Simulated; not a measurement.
## Stack of 1T-CaBr2 under Bi2Te2S quintuple layer, shifted by a third of the diagonal in a perpendicular field

Aim: how the stack of 1T-CaBr2 under Bi2Te2S quintuple layer, shifted by a third of the diagonal screens a field along its normal, and what the field does to its bands. A positive field points along +c.

Main program and level: unnamed code; plane-wave DFT, PBE-D3(BJ), built-in PAW, in the first sound run; inputs show where later runs differ.

### 1. Set-up

The cell holds 8 atoms: 2 Br, 1 Ca, 2 Te, 2 Bi and 1 S. Cell: a = 4.260 Å, b = 4.260 Å, c = 57.974 Å, α = 90.0°, β = 90.0°, γ = 120.0°. Regions: layer 1: 1T-CaBr2, 3 atoms (2 Br and 1 Ca); layer 2: Bi2Te2S quintuple layer, 5 atoms (2 Te, 2 Bi and 1 S). Vacuum lies along c.

### 2. Relaxing the slab

The starting cell is a guess, so the in-plane lattice and the atoms are relaxed first, with the slab cut off from its images along the normal.

File input.yaml:

```yaml
crystal:
  lattice:
    - [4.26, 0.0, 0.0]
    - [-2.13, 3.6892682201, 0.0]
    - [0.0, 0.0, 57.973925043]
  atoms:
    - { symbol: Br, position: [0.6666666667, 0.3333333333, 0.3837932309] }
    - { symbol: Ca, position: [0.0, 0.0, 0.409873275] }
    - { symbol: Br, position: [0.3333333333, 0.6666666667, 0.4359533191] }
    - { symbol: Te, position: [0.6666666667, 0.3333333333, 0.4920130045] }
    - { symbol: Bi, position: [0.0, 0.0, 0.5204740756] }
    - { symbol: S, position: [0.3333333333, 0.6666666667, 0.5541098868] }
    - { symbol: Bi, position: [0.6666666667, 0.3333333333, 0.5877456981] }
    - { symbol: Te, position: [0.0, 0.0, 0.6162067691] }
  periodic: [true, true, false]
kpoints:
  mp_grid: { grid: [12, 12, 1] }
hamiltonian:
  xc: pbe
  dispersion: d3bj
scf:
  occupations: { method: fermi_dirac, width: 0.05 }
  convergence: { dr2_threshold: 1.0e-09 }
relax:
  f_tol: 0.004
  max_steps: 90
  cell: {}
output:
  write_potential: true
  write_density: true
  volumetric_format: npy
```

On the command line:

```bash
> dft run input.yaml --threads 4 --pin off --max-ram 12288MiB --backend cpu --events-out ev --progress --plain --runs-dir out
```

Numbers of over 12 decimals in the logs are rounded to 6 here.

Log:

```text
Warning: relax.cell: scf.convergence.dr2_threshold = 1e-9 eV is looser than the 1.45183933977e-10 eV advised for a relaxation that steers and ends on the stress (1e-10 eV for each atom of the cell: 8, times the square of relax.cell.stress_2d_tol = 0.05 N/m over 23.5 Å (the atoms' height at the walk's start and 5 Å past either face), 2.130e-2 GPa, over a crystal's default 0.05). What an SCF threshold leaves in a stress goes as its square root, and in the free energy as the threshold itself, and one threshold admits the most on a small cell: [figures from the program's tests cut] Set scf.convergence.dr2_threshold to 1.45183933977e-10 eV or tighter. [rest of the remark cut]
Engine: dft, aarch64-unknown-linux-gnu
Pseudopotentials: kind: paw
Pseudopotential: Br, paw, valence charge 7, recommended cutoff 420 eV (normal), Br.paw
Pseudopotential: Ca, paw, valence charge 10, recommended cutoff 420 eV (normal), Ca.paw
Pseudopotential: Te, paw, valence charge 16, recommended cutoff 420 eV (normal), Te.paw
Pseudopotential: Bi, paw, valence charge 15, recommended cutoff 420 eV (normal), Bi.paw
Pseudopotential: S, paw, valence charge 6, recommended cutoff 420 eV (normal), S.paw
Functional definition: PBE
  parameter kappa = 0.804
  parameter beta = 0.066725
  exchange = pbe_x(kappa = kappa, mu = beta*pi^2/3)
  correlation = pbe_c(beta = beta)
Crystal: 8 atoms, lattice volume = 911.135 Å³
Basis set: ecut = 420 eV, 17719 PW (Γ), exchange–correlation on 60×60×800 points (8 copies of the dense FFT grid, shifted against one another)
Bands: 56, of which v1, the nominal top of the filled ones, is band 46 counted from 1 (45 counted from 0)
Symmetry: 6 space group operations
Space group: P3m1 (ITA 156), of the structure as read, at distance tolerance 9.7e-5 Å
k-points: 19 of 144 (time reversal used)
Non-local potential: Br, projectors of the file, l = 0: 2, l = 1: 2, l = 2: 2
Non-local potential: Ca, projectors of the file, l = 0: 3, l = 1: 2, l = 2: 2
Non-local potential: Te, projectors of the file, l = 0: 2, l = 1: 2, l = 2: 2, l = 3: 2
Non-local potential: Bi, projectors of the file, l = 0: 2, l = 1: 2, l = 2: 2, l = 3: 2
Non-local potential: S, projectors of the file, l = 0: 2, l = 1: 2, l = 2: 2
PAW form: soft (Blöchl's): semilocal exchange-correlation on the pseudo side does not see the compensation charge
PAW one-centre angular grid: Br, 110 points (default); XC on 64 Gauss nodes
PAW one-centre angular grid: Ca, 110 points (default); XC on 64 Gauss nodes
PAW one-centre angular grid: Te, 590 points (default); XC on 64 Gauss nodes
PAW one-centre angular grid: Bi, 590 points (default); XC on 64 Gauss nodes
PAW one-centre angular grid: S, 110 points (default); XC on 64 Gauss nodes
Initial density: superposition of atomic densities (neutral atoms: chi_scale 0, normalization atom), corrected by the library's trained network
Initial wavefunctions: pseudopotential atomic-orbital guess
Functional: x = pbe(κ = 0.804, μ = 0.219515), c = pbe(β = 0.066725)
SCF iter   1: F=—  HF=-47048.040201 eV  |F-HF|=—  |Δ(HF+E_count)|=         —  Δρ=5.99e-4  dr2=3.12e-2  ethr=1.77e-3  ⟨swp⟩=22.8  Hψ=8069  notcnv=0  defer=6
preconditioner: auto → Resta (q_TF=auto, 1.862 Å⁻¹)  ε∞=1.9  [insulator: Δε(μ)=0.922 eV  Ē_g=8.756 eV  σ=0.050 eV  W_gap=1.00  n_scr=112 (ndim 8)  ℏωp=8.2 eV  f_vac=0.704  D(μ)=0.00/eV (n_scr^D=0)  ε∞_Penn≈1.9  vacuum switching on, ρ_ref=5.6e-3 e/Å³]
SCF iter   2: F=—  HF=-47048.062169 eV  |F-HF|=—  |Δ(HF+E_count)|=   2.20e-2  Δρ=9.71e-4  dr2=2.29e-1  ethr=3.39e-5  ⟨swp⟩=3.7  Hψ=2780  notcnv=0  defer=60
SCF iter   3: F=—  HF=-47048.049174 eV  |F-HF|=—  |Δ(HF+E_count)|=   1.30e-2  Δρ=3.39e-4  dr2=2.08e-2  ethr=3.39e-5  ⟨swp⟩=3.0  Hψ=1417  notcnv=0  defer=60
SCF iter   4: F=—  HF=-47048.048328 eV  |F-HF|=—  |Δ(HF+E_count)|=   8.46e-4  Δρ=2.12e-4  dr2=2.21e-3  ethr=2.26e-5  ⟨swp⟩=2.1  Hψ=1368  notcnv=0  defer=49
SCF iter   5: F=—  HF=-47048.048307 eV  |F-HF|=—  |Δ(HF+E_count)|=   2.09e-5  Δρ=1.09e-4  dr2=1.35e-4  ethr=2.40e-6  ⟨swp⟩=2.5  Hψ=1662  notcnv=0  defer=45
SCF iter   6: F=—  HF=-47048.048461 eV  |F-HF|=—  |Δ(HF+E_count)|=   1.53e-4  Δρ=4.39e-5  dr2=1.96e-5  ethr=1.47e-7  ⟨swp⟩=3.2  Hψ=2149  notcnv=0  defer=45
SCF iter   7: F=—  HF=-47048.048417 eV  |F-HF|=—  |Δ(HF+E_count)|=   4.36e-5  Δρ=1.80e-5  dr2=3.19e-6  ethr=2.13e-8  ⟨swp⟩=2.8  Hψ=1679  notcnv=0  defer=45
SCF iter   8: F=—  HF=-47048.047907 eV  |F-HF|=—  |Δ(HF+E_count)|=   5.10e-4  Δρ=4.93e-6  dr2=3.61e-7  ethr=3.47e-9  ⟨swp⟩=3.2  Hψ=2072  notcnv=0  defer=45
SCF iter   9: F=—  HF=-47048.047907 eV  |F-HF|=—  |Δ(HF+E_count)|=   2.43e-7  Δρ=1.76e-6  dr2=4.83e-8  ethr=3.92e-10  ⟨swp⟩=2.8  Hψ=1973  notcnv=0  defer=45
SCF iter  10: F=—  HF=-47048.047907 eV  |F-HF|=—  |Δ(HF+E_count)|=   7.67e-8  Δρ=6.58e-7  dr2=1.11e-8  ethr=5.25e-11  ⟨swp⟩=3.0  Hψ=1807  notcnv=0  defer=45
SCF iter  11: F=—  HF=-47048.047907 eV  |F-HF|=—  |Δ(HF+E_count)|=   5.03e-9  Δρ=2.83e-7  dr2=1.30e-9  ethr=1.21e-11  ⟨swp⟩=3.2  Hψ=1767  notcnv=0  defer=45
SCF iter  12: F=—  HF=-47048.047907 eV  |F-HF|=—  |Δ(HF+E_count)|=   2.20e-9  Δρ=1.48e-7  dr2=4.24e-9  ethr=1.09e-12  ⟨swp⟩=11.1  Hψ=7615  notcnv=0  recentre
SCF iter  13: F=—  HF=-47048.047907 eV  |F-HF|=—  |Δ(HF+E_count)|=  5.02e-10  Δρ=1.18e-7  dr2=1.84e-9  ethr=1.41e-12  ⟨swp⟩=2.0  Hψ=1196  notcnv=0  defer=51
SCF iter  14: F=-47048.047907 eV  HF=-47048.047907 eV  |F-HF|=2.91e-10  |Δ(HF+E_count)|=  3.27e-10  Δρ=4.69e-8  dr2=4.09e-11  ethr=1.09e-12  ⟨swp⟩=9.5  Hψ=5852  notcnv=0
SCF 1 converged in 14 iterations: F = -47048.047907 eV  dr2 = 4.09e-11
  greatest PAW one-centre occupation: 0.998 electrons in one spin orbital (limit 2), on the Te atom at site 3 (counted from 0), in its partial waves of l = 2
relax step   1: F+E_penalty+E_count = -47048.04790742 eV  Δ(F+E_penalty+E_count) = +0.000e0 eV  max|allowed force component| = 1.689e0 eV/Å  Δτ_max = 0.0000 Å  P = +0.175 N/m  Ω = 911.135 Å³  fix = [c, alpha, beta]  reactions: c +0.000 N/m  (14 SCF iters, accepted)
Crystal: 8 atoms, lattice volume = 906.915 Å³
Basis set: ecut = 420 eV, 17671 PW (Γ), exchange–correlation on 60×60×800 points (8 copies of the dense FFT grid, shifted against one another)
Initial density: handed on by an earlier stage of this run
Initial wavefunctions: those handed on with the density
iter 1 solved again at ethr=1.19e-3 eV; its pass at ethr=3.10e-3 eV (dr2=1.10e0 eV) is discarded
SCF iter   1: F=—  HF=-47048.405364 eV  |F-HF|=—  |Δ(HF+E_count)|=         —  Δρ=3.28e-3  dr2=1.10e0  ethr=1.19e-3  ⟨swp⟩=1.9  Hψ=6248  notcnv=0
[...]
relax step   3: F+E_penalty+E_count = -47048.36596572 eV  Δ(F+E_penalty+E_count) = -9.240e-2 eV  max|allowed force component| = 6.842e-2 eV/Å  Δτ_max = 0.1943 Å  P = -0.630 N/m  Ω = 907.157 Å³  energy of the carried Pulay correction = +1.358e-4 eV  fix = [c, alpha, beta]  reactions: c -0.000 N/m  (12 SCF iters, accepted)
[...]
relax step   4: F+E_penalty+E_count = -47048.36959725 eV  Δ(F+E_penalty+E_count) = -3.632e-3 eV  max|allowed force component| = 6.611e-2 eV/Å  Δτ_max = 0.0740 Å  P = -0.186 N/m  Ω = 899.037 Å³  energy of the carried Pulay correction = +4.148e-4 eV  fix = [c, alpha, beta]  reactions: c -0.000 N/m  (11 SCF iters, accepted)
[...]
relax step   5: F+E_penalty+E_count = -47048.37167169 eV  Δ(F+E_penalty+E_count) = -2.074e-3 eV  max|allowed force component| = 1.574e-2 eV/Å  Δτ_max = 0.0564 Å  P = -0.070 N/m  Ω = 898.371 Å³  energy of the carried Pulay correction = +4.378e-4 eV  fix = [c, alpha, beta]  reactions: c -0.000 N/m  (10 SCF iters, accepted)
[...]
relax step   6: F+E_penalty+E_count = -47048.37187181 eV  Δ(F+E_penalty+E_count) = -2.001e-4 eV  max|allowed force component| = 6.663e-3 eV/Å  Δτ_max = 0.0094 Å  P = -0.025 N/m  Ω = 897.176 Å³  energy of the carried Pulay correction = +4.791e-4 eV  fix = [c, alpha, beta]  reactions: c -0.000 N/m  (9 SCF iters, accepted)
[...]
relax step   7: F+E_penalty+E_count = -47048.37192237 eV  Δ(F+E_penalty+E_count) = -5.055e-5 eV  max|allowed force component| = 5.166e-4 eV/Å  Δτ_max = 0.0054 Å  P = -0.004 N/m  Ω = 896.581 Å³  energy of the carried Pulay correction = +4.997e-4 eV  fix = [c, alpha, beta]  reactions: c -0.000 N/m  (8 SCF iters, accepted)
Initial wavefunctions: pseudopotential atomic-orbital guess (no wavefunctions were taken with the density)
iter 1 solved again at ethr=2.43e-7 eV; its pass at ethr=3.10e-3 eV (dr2=2.23e-4 eV) is discarded
SCF iter   1: F=—  HF=-47048.371974 eV  |F-HF|=—  |Δ(HF+E_count)|=         —  Δρ=8.65e-6  dr2=1.15e-7  ethr=2.43e-7  ⟨swp⟩=5.9  Hψ=12821  notcnv=0
eigensolver tolerance schedule: the retry pair's looser diagonalisation over-reported the residual by 1949.05 of it (diagonalisation noise at 0.18 of the residual, at the tolerance the schedule requests for it); recorded, not acted on — ethr = c·dr2/N_el stays at c = 1.0e-1
preconditioner: auto → Resta (q_TF=auto, 1.867 Å⁻¹)  ε∞=1.9  [insulator: Δε(μ)=1.001 eV  Ē_g=8.808 eV  σ=0.050 eV  W_gap=1.00  n_scr=112 (ndim 8)  ℏωp=8.2 eV  f_vac=0.706  D(μ)=0.00/eV (n_scr^D=0)  ε∞_Penn≈1.9  vacuum switching on, ρ_ref=5.6e-3 e/Å³]
SCF iter   2: F=—  HF=-47048.371410 eV  |F-HF|=—  |Δ(HF+E_count)|=   5.64e-4  Δρ=4.26e-6  dr2=4.05e-8  ethr=1.24e-10  ⟨swp⟩=5.2  Hψ=3681  notcnv=0
SCF iter   3: F=—  HF=-47048.371410 eV  |F-HF|=—  |Δ(HF+E_count)|=   8.21e-8  Δρ=1.88e-6  dr2=6.72e-7  ethr=4.40e-11  ⟨swp⟩=2.5  Hψ=2005  notcnv=0  recentre
SCF iter   4: F=—  HF=-47048.371410 eV  |F-HF|=—  |Δ(HF+E_count)|=   3.77e-8  Δρ=9.54e-7  dr2=4.62e-8  ethr=4.40e-11  ⟨swp⟩=2.8  Hψ=1753  notcnv=0
SCF iter   5: F=—  HF=-47048.371410 eV  |F-HF|=—  |Δ(HF+E_count)|=  8.00e-10  Δρ=4.74e-7  dr2=1.89e-9  ethr=4.40e-11  ⟨swp⟩=1.3  Hψ=1100  notcnv=0
SCF iter   6: F=-47048.371410 eV  HF=-47048.371410 eV  |F-HF|=1.67e-9  |Δ(HF+E_count)|=  7.42e-10  Δρ=2.77e-7  dr2=9.71e-10  ethr=1.09e-12  ⟨swp⟩=17.3  Hψ=8673  notcnv=0
SCF 8 converged in 6 iterations: F = -47048.371410 eV  dr2 = 9.71e-10
relax step   8: F+E_penalty+E_count = -47048.37141028 eV  Δ(F+E_penalty+E_count) = +5.121e-4 eV  max|allowed force component| = 5.161e-4 eV/Å  Δτ_max = 0.0000 Å  P = -0.003 N/m  Ω = 896.581 Å³  fix = [c, alpha, beta]  reactions: c -0.000 N/m  stress off target by 2.85e-3 N/m on what of the cell is left free  SCF on the basis re-selected at this cell (its energy is not comparable with the rows above)  (6 SCF iters)
basis re-selected at this cell: Δ(F+E_penalty+E_count) = +5.121e-4 eV, ΔP = +0.001 N/m vs the last step (what re-selecting the basis moved, of the pressure what is left beyond the Pulay correction that the steps carried, after the strain that the cell walked since its last selection, with what the two solves' SCF thresholds leave and, on support functions, any second-order correction that the steps lacked; it is no m [...]
WARN: The output density's exchange-correlation potential varies sharply where the density is thin. Do not read a vacuum level from v_tot or v_xc, or from such a field of the output density. On a cell that repeats whose density bears no net charge and no dipole along the vacuum's axis use v_es (v_loc + v_h of the components); under efield.dipole_correction with no amplitude use v_es + v_field, which holds any externa [...]
SCF converged after 6 iterations
Free energy (F): -47048.371410 eV
Harris-Foulkes:  -47048.371410 eV  (|F-HF|=1.67e-9)
Internal energy: -47048.371408 eV  (E = F + TS)
E sigma→0 (E₀):  -47048.371409 eV
Entropy (-TS):   -0.000002 eV (-0.000 meV/atom)
Fermi energy:    -4.784033 eV
--- Per-component energies (eV) ---
  E_band       = -2114.287988
  E_kinetic    = 1615.285393
  E_local      = -477170.983813  (includes V_loc(G=0)·N_el)
  E_nonlocal   = 735.702712
  E_hartree    = 237547.289353
  E_xc         = -1316.723855
  E_vxc        = -964.829363  (∫ρ·V_xc dr)
  E_paw        = -36601.891986  (= ΣΔE_a)
  E_vpaw       = -1424.046442  (= ΣTr[D̂ρ^β])
  E_aug_tail   = -0.001260  (compensation charges beyond the density's cutoff)
  E_ewald      = 228145.452964
  E_disp       = -2.500915  (pairwise vdW)
  E_smearing   = -0.000002  (= −TS)
  E_closure    = 0.000000  (closes the sum)
  Σ components = -47048.371410   (vs F -47048.371410, Δ=0.00e0)
--- Forces (eV/Å), atoms counted from 1 ---
  atom   1  Br     0.00000000     0.00000000    -0.00051598
  atom   2  Ca    -0.00000000     0.00000000    -0.00024952
  atom   3  Br    -0.00000000    -0.00000000    -0.00027321
  atom   4  Te     0.00000000     0.00000000     0.00011989
  atom   5  Bi     0.00000000     0.00000000     0.00018967
  atom   6  S      0.00000000     0.00000000     0.00030432
  atom   7  Bi    -0.00000000    -0.00000000     0.00026977
  atom   8  Te     0.00000000    -0.00000000     0.00015644
  max |Σ_I F_I| component: 1.39e-6 eV/Å
--- 2D stress c σ (N/m, compression-positive) ---
       -0.002853      -0.000000      -0.000000
       -0.000000      -0.002853      -0.000000
       -0.000000      -0.000000      -0.000000
  P = ½ c Tr σ = -0.0029 N/m
--- Band table (eV; the first three rows and the last of 19) ---
  k-point 0: bands = [... 42 lower, -5.8887, -5.6878, -5.6121, -5.6121, -4.3436, -3.5096, -3.5096, -2.7406, ... 6 higher]
  k-point 1: bands = [... 42 lower, -5.9863, -5.9724, -5.6630, -5.3442, -3.9453, -3.4698, -3.3863, -2.6012, ... 6 higher]
  k-point 2: bands = [... 42 lower, -6.2245, -5.7907, -5.7537, -5.5825, -3.7351, -3.1097, -2.9001, -2.4459, ... 6 higher]
  k-point 18: bands = [... 42 lower, -7.4823, -6.7111, -5.8515, -5.8489, -3.3380, -2.2313, -2.2204, -1.6729, ... 6 higher]
  the weakly bound empty levels are not read free of the cell's end (no_gap_told)
--- Relaxed structure (7 steps of the walk, 7 accepted, 1 SCFs on fresh bases) ---
  F+E_penalty+E_count = -47048.37141028 eV   max|allowed force component| = 5.161e-4 eV/Å   (the final SCF, on the basis selected at the relaxed cell)
  cell:  # Å, volume = 896.5806 Å³
    - [4.225840, 0, 0]
    - [-2.112920, 3.659684, 0]
    - [0, 0, 57.973925043]
  atoms:
    - { symbol: Br, position: [0.666667, 0.333333, 0.383986] }
    - { symbol: Ca, position: [1.9202664685550087e-17, -9.25185853848912e-17, 0.411101] }
    - { symbol: Br, position: [0.333333, 0.666667, 0.438063] }
    - { symbol: Te, position: [0.666667, 0.333333, 0.492559] }
    - { symbol: Bi, position: [2.1935662440063868e-17, -9.25185853848912e-17, 0.523511] }
    - { symbol: S, position: [0.333333, 0.666667, 0.553382] }
    - { symbol: Bi, position: [0.666667, 0.333333, 0.583269] }
    - { symbol: Te, position: [1.4463610343782996e-17, -9.25185853848912e-17, 0.614298] }
```

Run time: 4.8 min. Hardware: 4 threads of Arm Neoverse V1, shared host; peak memory 1.9 GiB.

The steps of the relaxation:

| step | energy less that of the first step (eV) | largest force component (eV/Å) | volume (Å³) |
| --- | --- | --- | --- |
| 1 | 0.0000 | 1.6890 | 911.13 |
| 2 | -0.2257 | 0.7489 | 906.92 |
| 3 | -0.3181 | 0.0684 | 907.16 |
| 4 | -0.3217 | 0.0661 | 899.04 |
| 5 | -0.3238 | 0.0157 | 898.37 |
| 6 | -0.3240 | 0.0067 | 897.18 |
| 7 | -0.3240 | 0.0005 | 896.58 |
| 8* | -0.3235 | 0.0005 | 896.58 |

Relaxation steps marked * repeat the geometry before them on a plane-wave basis chosen anew for their cell, so energy and pressure can jump there.

The run keeps the 6 symmetry operations that it works with, so distortions that break them were not tested.

| cell as run | before | after | change |
| --- | --- | --- | --- |
| a (Å) | 4.260 | 4.226 | -0.8 % |
| b (Å) | 4.260 | 4.226 | -0.8 % |

The atoms that moved most (Å, along periodic axes as changes of fractional coordinates times the final cell, across vacuum about the mean position):

| atom | dx | dy | dz | length |
| --- | --- | --- | --- | --- |
| Bi7 | 0.000 | 0.000 | -0.260 | 0.260 |
| Bi5 | 0.000 | 0.000 | 0.176 | 0.176 |
| Br3 | 0.000 | 0.000 | 0.122 | 0.122 |
| Te8 | 0.000 | 0.000 | -0.111 | 0.111 |
| Ca2 | 0.000 | 0.000 | 0.071 | 0.071 |
| S6 | 0.000 | 0.000 | -0.042 | 0.042 |
| Te4 | 0.000 | 0.000 | 0.032 | 0.032 |
| Br1 | 0.000 | 0.000 | 0.011 | 0.011 |

The lattice constant a goes from 4.260 to 4.226 Å.

[end of part 1 of 4]

[Logs are printed without paths, hosts, clocks, repeated set-up lines and the standing remarks that a program may print on its own settings, such as how far it seeks lower states.]

[Hosts, paths, dates, database ids (printed as entryN), source tags and the programs' standing remarks are cut or masked in the printed files.]

[Maps of the electrostatic potential energy from the program leave out the sawtooth potential of an applied field or a dipole correction, so their vacuum need not be flat; planar profiles and work functions include it.]
